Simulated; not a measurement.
# Ga2S3 (alpha (ferroelectric) quintuple layer): the G0W0 gap against the k mesh

How dense a mesh does GW need for Ga2S3 (alpha (ferroelectric) quintuple layer), and how does the time grow?

Main program and level: unnamed code; G0W0 on PBE, plane waves, PAW; PAW set soft_1.

This is a report of a sequence of runs, with most program output left out.

**1. Starting point**

The cell holds 5 atoms: 3 S and 2 Ga. Cell: a = 3.646 Å, b = 3.646 Å, c = 35.100 Å, α = 90.0°, β = 90.0°, γ = 120.0°. Vacuum lies along c.

As a file:

```cif
data_structure
_symmetry_space_group_name_H-M 'P 1'
_symmetry_Int_Tables_number 1
_cell_length_a 3.6458
_cell_length_b 3.6458
_cell_length_c 35.1000
_cell_angle_alpha 90.000
_cell_angle_beta 90.000
_cell_angle_gamma 120.000
_cell_volume 404.04
loop_
_atom_site_label
_atom_site_type_symbol
_atom_site_fract_x
_atom_site_fract_y
_atom_site_fract_z
_atom_site_occupancy
S1 S 0.00000 0.00000 0.58478 1
Ga2 Ga 0.33333 0.66667 0.55482 1
S3 S 0.33333 0.66667 0.49167 1
Ga4 Ga 0.66667 0.33333 0.44761 1
S5 S 0.00000 0.00000 0.41522 1
```

The structure was relaxed with PBE. The runs that relaxed it are not among those shown. The Coulomb interaction is cut off across the vacuum.

**2. The 3×3×1 mesh**

G0W0 replaces the xc potential by the self-energy, built once from these orbitals. Only a window of levels is corrected, while the sums run over the empty bands that the input names. This step takes PAW set soft_1 files.

Input file input.yaml:

```yaml
crystal:
  lattice:
    - [3.6458057, 0.0, 0.0]
    - [-1.82290285, 3.1573603534, 0.0]
    - [0.0, 0.0, 35.1]
  atoms:
    - { symbol: S, position: [0.0, 0.0, 0.5847783428] }
    - { symbol: Ga, position: [0.3333333333, 0.6666666667, 0.5548184617] }
    - { symbol: S, position: [0.3333333333, 0.6666666667, 0.4916661319] }
    - { symbol: Ga, position: [0.6666666667, 0.3333333333, 0.4476090537] }
    - { symbol: S, position: [0.0, 0.0, 0.4152216572] }
  periodic: [true, true, false]
kpoints:
  mp_grid: { grid: [3, 3, 1] }
hamiltonian:
  xc: pbe
  pseudopotentials: { kind: paw, paw: { folder: soft_1 } }
scf:
  occupations: { method: fixed }
gw:
  n_empty_bands: 223
  ecut_chi: 39.0
  qp_bands: [v2, c2]
  qp_kpoints: band_edges
  screening: { model: contour_deformation }
```

Started as:

```console
> dft run input.yaml --threads 4 --pin off --max-ram 17510MiB --backend cpu --events-out ev --progress --plain --runs-dir out
```

Elapsed: 23 s, on 4 threads of Arm Neoverse V2, shared host; peak memory 1.7 GiB.

This step gave:

* bands summed: 245
* plane waves in the screening matrix: 197
* q-points in the mesh: 9
* G0W0 gap on the mesh: 2.785 eV
* k of the valence top: 0, 0.3333, 0
* k of the conduction bottom: 0, 0, 0
* starting gap on the mesh: 1.780 eV
* Z at the valence top: 0.7332
* Z at the conduction bottom: 0.7644
* least direct G0W0 gap on the computed points: 2.860 eV

The gap on the mesh goes from 1.78 eV to 2.78 eV, a correction of +1.01 eV. Between the two edge states, bare exchange in place of the xc potential would open the gap by 7.17 eV, and correlation takes back 6.16 eV.

**3. The 6×6×1 mesh**

A second mesh at equal bands and cutoff isolates the sampling error.

input.yaml: that of step 2 with these lines changed.

```diff
@@ -13,3 +13,3 @@
 kpoints:
-  mp_grid: { grid: [3, 3, 1] }
+  mp_grid: { grid: [6, 6, 1] }
 hamiltonian:
```

The job ended after 79 s (4 threads; peak memory 2.3 GiB).

This step gave:

```yaml
bands_summed: 245
plane_waves_in_the_screening_matrix: 197
q_points_in_the_mesh: 36
g0w0_gap_on_the_mesh: 2.977 eV
k_of_the_valence_top: 0, 0.1667, 0
k_of_the_conduction_bottom: 0, 0, 0
starting_gap_on_the_mesh: 1.646 eV
z_at_the_valence_top: 0.7496
z_at_the_conduction_bottom: 0.7841
least_direct_g0w0_gap_on_the_computed_points: 3.207 eV
```

Against the run with 3×3×1 mesh, 223 empty bands, screening to 39 eV, PAW set soft_1 files, the gap moves by +0.19 eV, while the start moved by −0.13 eV. A band edge is found at another k point on this mesh.

**4. The 9×9×1 mesh**

input.yaml: that of step 3 with these lines changed.

```diff
@@ -13,3 +13,3 @@
 kpoints:
-  mp_grid: { grid: [6, 6, 1] }
+  mp_grid: { grid: [9, 9, 1] }
 hamiltonian:
```

Run time: 4.2 min. Hardware: 4 threads; peak memory 2.3 GiB.

Numbers from this step:

```yaml
bands_summed: 245
plane_waves_in_the_screening_matrix: 197
g0w0_gap_on_the_mesh: 3.025 eV
k_of_the_valence_top: 0, 0.1111, 0
k_of_the_conduction_bottom: 0, 0, 0
starting_gap_on_the_mesh: 1.665 eV
least_direct_g0w0_gap_on_the_computed_points: 3.240 eV
```

Against the run with 6×6×1 mesh, 223 empty bands, screening to 39 eV, PAW set soft_1 files, the gap moves by +0.05 eV. A band edge is found at another k point on this mesh.

**5. The meshes together**

Times are wall times on 4 threads of Arm Neoverse V2, shared host, good to a factor of about two.

| mesh | points | irreducible | start (eV) | G0W0 (eV) | shift (eV) | mean of 1 + 4πα/V (set by the cell height) | time |
| --- | --- | --- | --- | --- | --- | --- | --- |
| 3×3×1 | 9 | 3 | 1.780 | 2.785 | +1.005 | 2.82 | 23 s |
| 6×6×1 | 36 | 7 | 1.646 | 2.977 | +1.331 | 2.16 | 79 s |
| 9×9×1 | 81 | 12 | 1.665 | 3.025 | +1.359 | 2.10 | 4.2 min |

**6. Summary of results**

```yaml
3x3x1: 2.785 eV (shift +1.005)
6x6x1: 2.977 eV (shift +1.331)
9x9x1: 3.025 eV (shift +1.359)
settings: PBE start, 223 empty bands, 39 eV
```

In words: The shift is +1.01 eV on 3×3×1 and +1.36 eV on 9×9×1. On 9×9×1 the edges lie at (0.000, 0.111, 0.000) and Γ, on 6×6×1 at (0.000, 0.167, 0.000) and Γ, so these two shifts belong to different pairs of states. The mean of 1 + 4πα/V (set by the cell height) ranges from 2.10 to 2.82 and ends at 2.10; the coarsest mesh overstates it. The starting gap changes too, by 0.13 eV, since the meshes hold different points and converge the density differently. From 9 to 81 points the time grows 11-fold. Bands and cutoff are modest here, so the values stand off the basis limit. Mesh or cutoff lie under what a gap needs, so these runs test behaviour and cost; their gaps are not to be quoted. The mesh in the plane is coarse for a sheet; gap and any exciton binding can still move on denser ones. The many-body steps are scalar-relativistic: spin-orbit coupling is not in them.

[Paths, hosts, dates, memory and timing lines, banners, echoed tables and standing remarks are left out of the program output.]

[Logs are printed without paths, hosts, clocks, repeated set-up lines and the standing remarks that a program may print on its own settings, such as how far it seeks lower states.]

[Runs of the session that timed out or met a known fault of the program may be left out.]

[Cells called generated may have been cut or substituted from an entry of the Crystallography Open Database or the Materials Project.]

[Hosts, paths, dates, database ids (printed as entryN), source tags and the programs' standing remarks are cut or masked in the printed files.]
